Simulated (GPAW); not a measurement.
## Settings that the conductance of CO in line between two Cr chains needs

Wanted: a convergence study of zero-bias transport through CO in line between two Cr chains, with run times.

Calculated with GPAW 26.7.0; GPAW LCAO, PAW setups; Landauer transmission from Green's functions with principal layers (ASE), zero bias.

This is a report of a sequence of runs, with most program output left out.

### Step 1. The structure

The cell holds 12 atoms: 10 Cr, 1 C and 1 O. Its edges and angles: a = 9.000 Å, b = 9.000 Å, c = 26.170 Å, α = 90.0°, β = 90.0°, γ = 90.0°. Regions: left lead, 5 atoms (5 Cr); channel, 2 atoms (1 C and 1 O); right lead, 5 atoms (5 Cr). Vacuum lies along a and b. The structure is stacked along c, and the current runs across the ab planes.

### Step 2. The reference run

All settings start at ordinary values; they are then varied in turn, with meshes following the cell where its length changes.

The input, run.py:

```python
import json
import numpy as np
from ase import Atoms
from ase.transport.calculators import TransportCalculator
from gpaw import GPAW, FermiDirac
from gpaw.lcao.tools import get_lcao_hamiltonian
from scipy.linalg import eigh

# The junction with lead layers at both ends, along the third cell vector
device = Atoms(
    ['Cr', 'Cr', 'Cr', 'Cr', 'Cr', 'C', 'O', 'Cr', 'Cr', 'Cr', 'Cr', 'Cr'],
    positions=[
        [4.50000, 4.50000, 1.20000],
        [4.50000, 4.50000, 3.60000],
        [4.50000, 4.50000, 6.00000],
        [4.50000, 4.50000, 8.40000],
        [4.50000, 4.50000, 10.80000],
        [4.50000, 4.50000, 12.55990],
        [4.50000, 4.50000, 13.71990],
        [4.50000, 4.50000, 15.36970],
        [4.50000, 4.50000, 17.76970],
        [4.50000, 4.50000, 20.16970],
        [4.50000, 4.50000, 22.56970],
        [4.50000, 4.50000, 24.96970]],
    cell=[[9.0, 0.0, 0.0], [0.0, 9.0, 0.0], [0.0, 0.0, 26.1697]],
    pbc=True,
    magmoms=[4.0, 4.0, 4.0, 4.0, 4.0, 0.0, 0.0, 4.0, 4.0, 4.0, 4.0, 4.0])

# One principal layer of the lead: the first 3 atoms of the device
lead = Atoms(
    ['Cr', 'Cr', 'Cr'],
    positions=[
        [4.50000, 4.50000, 1.20000],
        [4.50000, 4.50000, 3.60000],
        [4.50000, 4.50000, 6.00000]],
    cell=[[9.0, 0.0, 0.0], [0.0, 9.0, 0.0], [0.0, 0.0, 7.2]],
    pbc=True,
    magmoms=[4.0, 4.0, 4.0])

settings = dict(mode='lcao', basis='szp(dzp)', xc='LDA', h=0.18,
                occupations=FermiDirac(0.1), maxiter=250,
                mixer=dict(beta=0.05, nmaxold=8, weight=100.0),
                convergence=dict(density=0.0001))
energies = np.arange(-2, 2 + 1e-9, 0.05)
eta = 0.0001
n1, n2 = 1, 1
# k and -k transmit alike, so half of the mesh across the current serves
mesh = [(i, j) for i in range(n1) for j in range(n2) if (i, j) <= (-i % n1, -j % n2)]
weights = np.array([1 if (i, j) == (-i % n1, -j % n2) else 2 for i, j in mesh]) / (n1 * n2)

# [... helper functions left out ...]
fermi_lead = ground_state(lead, (1, 1, 16), 'lead.txt')
fermi_device = ground_state(device, (1, 1, 3), 'device.txt')
# [... loop over the mesh left out, but for ...]
        # Shift the lead onto the potential of the device's first layer
        shift = ((H[:, 0, 0] - H0[:, 0, 0]) / S0[0, 0]).real.mean()
# [...]
kT = 8.617333e-5 * 300
bias = [0.1, 0.2, 0.5, 1.0, 1.5, 2.0]
# [... integrals and printing left out ...]
```

Command:

```bash
> OMP_NUM_THREADS=1 OPENBLAS_NUM_THREADS=2 python run.py
```

Wall time 3 min (2 threads of Intel Xeon Platinum 8559C (Emerald Rapids), shared host); peak memory 1.6 GiB.

Numbers from this step:

| Property | Result |
| --- | --- |
| conductance | 0.9925 G₀ |
| largest coupling past the next principal layer | 1.76e-5 eV |
| largest misfit of the first principal layer | 0.05277 eV |
| shift that aligns the lead | 0.01445 eV |
| basis functions of the junction | 108 |
| basis functions of a principal layer | 27 |
| transmission at the Fermi level, spin up | 1.976 |
| transmission at the Fermi level, spin down | 0.008270 |

Each spin. The transmission, zone mean by energy, zero at the Fermi level:

```tsv
energy (eV)	T, spin up	T, spin down
-2.00	1.33	0.00428
-1.85	1.64	0.00588
-1.70	1.82	0.00698
-1.60	1.89	0.00746
-1.45	1.96	0.00796
-1.30	2.00	0.00833
-1.15	2.02	0.00872
-1.05	2.03	0.00900
-0.90	2.04	0.00949
-0.75	2.05	0.00998
-0.60	2.06	0.0104
-0.50	2.06	0.0106
-0.35	2.05	0.0106
-0.20	1.94	0.0100
-0.15	2.21	0.00972
-0.05	2.02	0.00885
0.00	1.98	0.00827
0.05	1.94	0.00759
0.20	0.930	0.00490
0.35	0.0900	0.491
0.50	0.0873	0.956
0.60	0.0863	1.13
0.75	0.0855	1.30
0.90	0.0852	1.43
1.05	0.0851	1.56
1.15	0.0851	1.64
1.30	0.0852	1.74
1.45	0.0853	1.81
1.60	0.0854	1.85
1.70	0.0854	1.86
1.85	0.0853	1.87
2.00	0.0850	1.87
```

Not self-consistent under bias; the bias window is split evenly. The current through one cell, from the zero-bias transmission by bias:

```tsv
bias (V)	current through one cell, from the zero-bias transmission (μA)
0.100	7.69
0.200	15.3
0.500	34.2
1.000	60.4
1.500	92.3
2.000	127
```

Site moment by atom:

```tsv
atom	site moment (μB)
Cr1	3.87
Cr2	3.86
Cr3	3.87
Cr4	3.76
Cr5	2.81
C6	-0.10
O7	-0.03
Cr8	3.23
Cr9	3.79
Cr10	3.87
Cr11	3.86
Cr12	3.87
```

Couplings past the next layer reach 1.8e-5 eV, small enough to drop; the matrix elements of the cell's first layer differ from the bulk lead's by up to 0.053 eV. That layer keeps its own values in the calculation, and only beyond it is the lead taken as perfect. The Fermi levels of lead and junction count from different zeros of potential, one for each periodic cell; with both set to zero, the small remaining shift is what aligns them. By hand: G = 0.9925 × 77.48 μS = 76.9 μS, a resistance of 13.0 kΩ; at 0.1 V a linear junction would pass 7.69 μA, and the integral over the bias window gives 7.69 μA.

### Step 3. Lead periods between scatterer and principal layer, 8 atoms: buffer = 0

Lead periods next to the scatterer let its potential die away before the semi-infinite lead is joined.

System of this step: CO in line between two Cr chains. The cell holds 8 atoms: 6 Cr, 1 C and 1 O. Cell: a = 9.000 Å, b = 9.000 Å, c = 16.570 Å, α = 90.0°, β = 90.0°, γ = 90.0°. Regions: left lead, 3 atoms (3 Cr); channel, 2 atoms (1 C and 1 O); right lead, 3 atoms (3 Cr). Vacuum lies along a and b. The structure is stacked along c, and the current runs across the ab planes.

Changes to run.py since step 2:

```diff
@@ -10,3 +10,3 @@
 device = Atoms(
-    ['Cr', 'Cr', 'Cr', 'Cr', 'Cr', 'C', 'O', 'Cr', 'Cr', 'Cr', 'Cr', 'Cr'],
+    ['Cr', 'Cr', 'Cr', 'C', 'O', 'Cr', 'Cr', 'Cr'],
     positions=[
@@ -15,14 +15,10 @@
         [4.50000, 4.50000, 6.00000],
-        [4.50000, 4.50000, 8.40000],
-        [4.50000, 4.50000, 10.80000],
-        [4.50000, 4.50000, 12.55990],
-        [4.50000, 4.50000, 13.71990],
-        [4.50000, 4.50000, 15.36970],
-        [4.50000, 4.50000, 17.76970],
-        [4.50000, 4.50000, 20.16970],
-        [4.50000, 4.50000, 22.56970],
-        [4.50000, 4.50000, 24.96970]],
-    cell=[[9.0, 0.0, 0.0], [0.0, 9.0, 0.0], [0.0, 0.0, 26.1697]],
+        [4.50000, 4.50000, 7.75990],
+        [4.50000, 4.50000, 8.91990],
+        [4.50000, 4.50000, 10.56970],
+        [4.50000, 4.50000, 12.96970],
+        [4.50000, 4.50000, 15.36970]],
+    cell=[[9.0, 0.0, 0.0], [0.0, 9.0, 0.0], [0.0, 0.0, 16.5697]],
     pbc=True,
-    magmoms=[4.0, 4.0, 4.0, 4.0, 4.0, 0.0, 0.0, 4.0, 4.0, 4.0, 4.0, 4.0])
+    magmoms=[4.0, 4.0, 4.0, 0.0, 0.0, 4.0, 4.0, 4.0])
 
@@ -52,3 +48,3 @@
 fermi_lead = ground_state(lead, (1, 1, 16), 'lead.txt')
-fermi_device = ground_state(device, (1, 1, 3), 'device.txt')
+fermi_device = ground_state(device, (1, 1, 5), 'device.txt')
 # [... loop over the mesh left out, but for ...]
```

It took 95 s on 2 threads; peak memory 1.1 GiB.

This step gave:

```yaml
conductance: 1.024 G₀
largest_misfit_of_the_first_principal_layer: 2.005 eV
shift_that_aligns_the_lead: 0.01711 eV
basis_functions_of_the_junction: 72
transmission_at_the_fermi_level_spin_up: 2.036
transmission_at_the_fermi_level_spin_down: 0.008352
site_moments: 3.858, 3.758, 2.799, -0.09940, -0.02743, 3.202, 3.789, 3.857 μB
```

Each spin. Transmission, zone mean against energy, zero at the Fermi level:

```tsv
energy (eV)	T, spin up	T, spin down
-2.00	1.42	0.00559
-1.85	1.71	0.00669
-1.70	1.86	0.00757
-1.60	1.92	0.00810
-1.45	1.97	0.00882
-1.30	1.99	0.00949
-1.15	2.01	0.0101
-1.05	2.02	0.0105
-0.90	2.04	0.0109
-0.75	2.06	0.0113
-0.60	2.06	0.0115
-0.50	2.06	0.0115
-0.35	2.05	0.0112
-0.20	1.98	0.0104
-0.15	2.20	0.0100
-0.05	2.06	0.00900
0.00	2.04	0.00835
0.05	2.02	0.00760
0.20	1.70	0.00463
0.35	0.0893	0.789
0.50	0.0868	1.09
0.60	0.0860	1.19
0.75	0.0853	1.33
0.90	0.0850	1.48
1.05	0.0850	1.62
1.15	0.0850	1.70
1.30	0.0851	1.79
1.45	0.0851	1.85
1.60	0.0851	1.88
1.70	0.0850	1.88
1.85	0.0847	1.88
2.00	0.0841	1.87
```

Not self-consistent under bias; the bias window is split evenly. Table of current through one cell, from the zero-bias transmission by bias:

```tsv
bias (V)	current through one cell, from the zero-bias transmission (μA)
0.100	7.93
0.200	15.9
0.500	36.3
1.000	64.5
1.500	97.1
2.000	132
```

Site moment by atom:

```tsv
atom	site moment (μB)
Cr1	3.86
Cr2	3.76
Cr3	2.80
C4	-0.10
O5	-0.03
Cr6	3.20
Cr7	3.79
Cr8	3.86
```

The conductance, 1.02 G₀, lies 3.1 % above that of the base run. Couplings past the next layer reach 1.8e-5 eV, small enough to drop; the matrix elements of the cell's first layer differ from the bulk lead's by up to 2.0 eV. That layer keeps its own values in the calculation, and only beyond it is the lead taken as perfect.

### Step 4. Varying the lead periods between scatterer and principal layer, 10 atoms: buffer = 1

System of this step: CO in line between two Cr chains. The cell holds 10 atoms: 8 Cr, 1 C and 1 O. Its edges and angles: a = 9.000 Å, b = 9.000 Å, c = 21.370 Å, α = 90.0°, β = 90.0°, γ = 90.0°. Regions: left lead, 4 atoms (4 Cr); channel, 2 atoms (1 C and 1 O); right lead, 4 atoms (4 Cr). Vacuum lies along a and b. The structure is stacked along c, and the current runs across the ab planes.

Changes to run.py since step 3:

```diff
@@ -10,3 +10,3 @@
 device = Atoms(
-    ['Cr', 'Cr', 'Cr', 'C', 'O', 'Cr', 'Cr', 'Cr'],
+    ['Cr', 'Cr', 'Cr', 'Cr', 'C', 'O', 'Cr', 'Cr', 'Cr', 'Cr'],
     positions=[
@@ -15,10 +15,12 @@
         [4.50000, 4.50000, 6.00000],
-        [4.50000, 4.50000, 7.75990],
-        [4.50000, 4.50000, 8.91990],
-        [4.50000, 4.50000, 10.56970],
+        [4.50000, 4.50000, 8.40000],
+        [4.50000, 4.50000, 10.15990],
+        [4.50000, 4.50000, 11.31990],
         [4.50000, 4.50000, 12.96970],
-        [4.50000, 4.50000, 15.36970]],
-    cell=[[9.0, 0.0, 0.0], [0.0, 9.0, 0.0], [0.0, 0.0, 16.5697]],
+        [4.50000, 4.50000, 15.36970],
+        [4.50000, 4.50000, 17.76970],
+        [4.50000, 4.50000, 20.16970]],
+    cell=[[9.0, 0.0, 0.0], [0.0, 9.0, 0.0], [0.0, 0.0, 21.3697]],
     pbc=True,
-    magmoms=[4.0, 4.0, 4.0, 0.0, 0.0, 4.0, 4.0, 4.0])
+    magmoms=[4.0, 4.0, 4.0, 4.0, 0.0, 0.0, 4.0, 4.0, 4.0, 4.0])
 
@@ -48,3 +50,3 @@
 fermi_lead = ground_state(lead, (1, 1, 16), 'lead.txt')
-fermi_device = ground_state(device, (1, 1, 5), 'device.txt')
+fermi_device = ground_state(device, (1, 1, 4), 'device.txt')
 # [... loop over the mesh left out, but for ...]
```

Wall time 2.3 min (2 threads); peak memory 1.4 GiB.

Numbers from this step:

| Property | Result |
| --- | --- |
| conductance | 1.001 G₀ |
| largest misfit of the first principal layer | 0.1608 eV |
| shift that aligns the lead | 0.08425 eV |
| basis functions of the junction | 90 |
| transmission at the Fermi level, spin up | 1.979 |
| transmission at the Fermi level, spin down | 0.008204 |

Each spin. Transmission, zone mean against energy, zero at the Fermi level:

```tsv
energy (eV)	T, spin up	T, spin down
-2.000	1.32	0.00349
-1.800	1.60	0.00496
-1.600	1.82	0.00612
-1.400	1.97	0.00709
-1.200	2.03	0.00798
-1.000	2.04	0.00882
-0.800	2.05	0.00959
-0.600	2.05	0.0102
-0.400	2.04	0.0104
-0.200	1.98	0.00983
-0.150	2.19	0.00955
0.000	1.98	0.00820
0.200	1.95	0.00504
0.400	0.0876	0.890
0.600	0.0863	0.976
0.800	0.0865	1.26
1.000	0.0873	1.53
1.200	0.0881	1.68
1.400	0.0888	1.77
1.600	0.0891	1.82
1.800	0.0888	1.86
2.000	0.0880	1.86
```

Not self-consistent under bias; the bias window is split evenly. The current through one cell, from the zero-bias transmission by bias:

```tsv
bias (V)	current through one cell, from the zero-bias transmission (μA)
0.100	7.77
0.200	15.6
0.500	37.6
1.000	64.5
1.500	95.2
2.000	129
```

Site moment by atom:

```tsv
atom	site moment (μB)
Cr1	3.88
Cr2	3.88
Cr3	3.77
Cr4	2.80
C5	-0.09
O6	-0.02
Cr7	3.25
Cr8	3.81
Cr9	3.88
Cr10	3.88
```

The conductance, 1.00 G₀, lies 0.8 % above that of the base run. Couplings past the next layer reach 1.8e-5 eV, small enough to drop; the matrix elements of the cell's first layer differ from the bulk lead's by up to 0.16 eV. That layer keeps its own values in the calculation, and only beyond it is the lead taken as perfect.

### Step 5. Lead periods between scatterer and principal layer, 16 atoms: buffer = 4

System of this step: CO in line between two Cr chains. The cell holds 16 atoms: 14 Cr, 1 C and 1 O. Cell: a = 9.000 Å, b = 9.000 Å, c = 35.770 Å, α = 90.0°, β = 90.0°, γ = 90.0°. Regions: left lead, 7 atoms (7 Cr); channel, 2 atoms (1 C and 1 O); right lead, 7 atoms (7 Cr). Vacuum lies along a and b. The structure is stacked along c, and the current runs across the ab planes.

Changes to run.py since step 4:

```diff
@@ -10,3 +10,3 @@
 device = Atoms(
-    ['Cr', 'Cr', 'Cr', 'Cr', 'C', 'O', 'Cr', 'Cr', 'Cr', 'Cr'],
+    ['Cr', 'Cr', 'Cr', 'Cr', 'Cr', 'Cr', 'Cr', 'C', 'O', 'Cr', 'Cr', 'Cr', 'Cr', 'Cr', 'Cr', 'Cr'],
     positions=[
@@ -16,11 +16,17 @@
         [4.50000, 4.50000, 8.40000],
-        [4.50000, 4.50000, 10.15990],
-        [4.50000, 4.50000, 11.31990],
-        [4.50000, 4.50000, 12.96970],
-        [4.50000, 4.50000, 15.36970],
-        [4.50000, 4.50000, 17.76970],
-        [4.50000, 4.50000, 20.16970]],
-    cell=[[9.0, 0.0, 0.0], [0.0, 9.0, 0.0], [0.0, 0.0, 21.3697]],
+        [4.50000, 4.50000, 10.80000],
+        [4.50000, 4.50000, 13.20000],
+        [4.50000, 4.50000, 15.60000],
+        [4.50000, 4.50000, 17.35990],
+        [4.50000, 4.50000, 18.51990],
+        [4.50000, 4.50000, 20.16970],
+        [4.50000, 4.50000, 22.56970],
+        [4.50000, 4.50000, 24.96970],
+        [4.50000, 4.50000, 27.36970],
+        [4.50000, 4.50000, 29.76970],
+        [4.50000, 4.50000, 32.16970],
+        [4.50000, 4.50000, 34.56970]],
+    cell=[[9.0, 0.0, 0.0], [0.0, 9.0, 0.0], [0.0, 0.0, 35.7697]],
     pbc=True,
-    magmoms=[4.0, 4.0, 4.0, 4.0, 0.0, 0.0, 4.0, 4.0, 4.0, 4.0])
+    magmoms=[4.0, 4.0, 4.0, 4.0, 4.0, 4.0, 4.0, 0.0, 0.0, 4.0, 4.0, 4.0, 4.0, 4.0, 4.0, 4.0])
 
@@ -50,3 +56,3 @@
 fermi_lead = ground_state(lead, (1, 1, 16), 'lead.txt')
-fermi_device = ground_state(device, (1, 1, 4), 'device.txt')
+fermi_device = ground_state(device, (1, 1, 2), 'device.txt')
 # [... loop over the mesh left out, but for ...]
```

Elapsed: 4.8 min, on 2 threads; peak memory 2.1 GiB.

Each spin. Table of transmission, zone mean by energy, zero at the Fermi level:

```tsv
energy (eV)	T, spin up	T, spin down
-2.000	1.28	0.00405
-1.800	1.77	0.00642
-1.600	1.90	0.00685
-1.400	1.93	0.00702
-1.200	2.01	0.00777
-1.000	2.04	0.00908
-0.800	2.05	0.0104
-0.600	2.05	0.0112
-0.400	2.04	0.0109
-0.200	1.96	0.00969
-0.150	2.25	0.00927
0.000	1.98	0.00771
0.200	2.05	0.00461
0.400	0.0905	0.487
0.600	0.0886	1.17
0.800	0.0874	1.27
1.000	0.0864	1.52
1.200	0.0855	1.66
1.400	0.0847	1.78
1.600	0.0843	1.86
1.800	0.0841	1.87
2.000	0.0841	1.87
```

The conductance, 0.987 G₀, lies 0.6 % below that of the base run. Couplings past the next layer reach 1.8e-5 eV, small enough to drop; the matrix elements of the cell's first layer differ from the bulk lead's by up to 0.044 eV. That layer keeps its own values in the calculation, and only beyond it is the lead taken as perfect.

### Step 6. Varying the lead periods between scatterer and principal layer, 20 atoms: buffer = 6

System of this step: CO in line between two Cr chains. The cell holds 20 atoms: 18 Cr, 1 C and 1 O. Its edges and angles: a = 9.000 Å, b = 9.000 Å, c = 45.370 Å, α = 90.0°, β = 90.0°, γ = 90.0°. Regions: left lead, 9 atoms (9 Cr); channel, 2 atoms (1 C and 1 O); right lead, 9 atoms (9 Cr). Vacuum lies along a and b. The structure is stacked along c, and the current runs across the ab planes.

Changes to run.py since step 5:

```diff
@@ -10,3 +10,3 @@
 device = Atoms(
-    ['Cr', 'Cr', 'Cr', 'Cr', 'Cr', 'Cr', 'Cr', 'C', 'O', 'Cr', 'Cr', 'Cr', 'Cr', 'Cr', 'Cr', 'Cr'],
+    ['Cr', 'Cr', 'Cr', 'Cr', 'Cr', 'Cr', 'Cr', 'Cr', 'Cr', 'C', 'O', 'Cr', 'Cr', 'Cr', 'Cr', 'Cr', 'Cr', 'Cr', 'Cr', 'Cr'],
     positions=[
@@ -19,6 +19,6 @@
         [4.50000, 4.50000, 15.60000],
-        [4.50000, 4.50000, 17.35990],
-        [4.50000, 4.50000, 18.51990],
-        [4.50000, 4.50000, 20.16970],
-        [4.50000, 4.50000, 22.56970],
+        [4.50000, 4.50000, 18.00000],
+        [4.50000, 4.50000, 20.40000],
+        [4.50000, 4.50000, 22.15990],
+        [4.50000, 4.50000, 23.31990],
         [4.50000, 4.50000, 24.96970],
@@ -27,6 +27,10 @@
         [4.50000, 4.50000, 32.16970],
-        [4.50000, 4.50000, 34.56970]],
-    cell=[[9.0, 0.0, 0.0], [0.0, 9.0, 0.0], [0.0, 0.0, 35.7697]],
+        [4.50000, 4.50000, 34.56970],
+        [4.50000, 4.50000, 36.96970],
+        [4.50000, 4.50000, 39.36970],
+        [4.50000, 4.50000, 41.76970],
+        [4.50000, 4.50000, 44.16970]],
+    cell=[[9.0, 0.0, 0.0], [0.0, 9.0, 0.0], [0.0, 0.0, 45.3697]],
     pbc=True,
-    magmoms=[4.0, 4.0, 4.0, 4.0, 4.0, 4.0, 4.0, 0.0, 0.0, 4.0, 4.0, 4.0, 4.0, 4.0, 4.0, 4.0])
+    magmoms=[4.0, 4.0, 4.0, 4.0, 4.0, 4.0, 4.0, 4.0, 4.0, 0.0, 0.0, 4.0, 4.0, 4.0, 4.0, 4.0, 4.0, 4.0, 4.0, 4.0])
```

Run time: 6.9 min. Hardware: 2 threads; peak memory 2.5 GiB.

Each spin. The transmission, zone mean by energy, zero at the Fermi level:

```tsv
energy (eV)	T, spin up	T, spin down
-2.000	1.32	0.00395
-1.800	1.78	0.00640
-1.600	1.92	0.00691
-1.400	1.92	0.00717
-1.200	2.00	0.00820
-1.000	2.04	0.00957
-0.800	2.05	0.0106
-0.600	2.05	0.0109
-0.400	2.05	0.0106
-0.200	1.95	0.00967
-0.150	2.21	0.00930
0.000	2.03	0.00778
0.200	0.487	0.00457
0.400	0.0888	0.638
0.600	0.0852	1.13
0.800	0.0838	1.29
1.000	0.0839	1.51
1.200	0.0849	1.68
1.400	0.0861	1.79
1.600	0.0871	1.85
1.800	0.0872	1.87
2.000	0.0866	1.87
```

The conductance, 1.01 G₀, lies 2.1 % above that of the base run. Couplings past the next layer reach 1.8e-5 eV, small enough to drop; the matrix elements of the cell's first layer differ from the bulk lead's by up to 0.024 eV. That layer keeps its own values in the calculation, and only beyond it is the lead taken as perfect.

### Step 7. Convergence in the lead periods between scatterer and principal layer

The runs and the base run on one axis.

This step: convergence of the conductance (GPAW 26.7.0).

Table of conductance by lead periods between scatterer and principal layer:

```tsv
lead periods between scatterer and principal layer	conductance (G₀)
0.00	1.02
1.00	1.00
2.00	0.993
4.00	0.987
6.00	1.01
```

[end of part 1 of 3]

[Logs are printed without paths, hosts, clocks, repeated set-up lines and the standing remarks that a program may print on its own settings, such as how far it seeks lower states.]

[Hosts, paths, dates, database ids (printed as entryN), source tags and the programs' standing remarks are cut or masked in the printed files.]
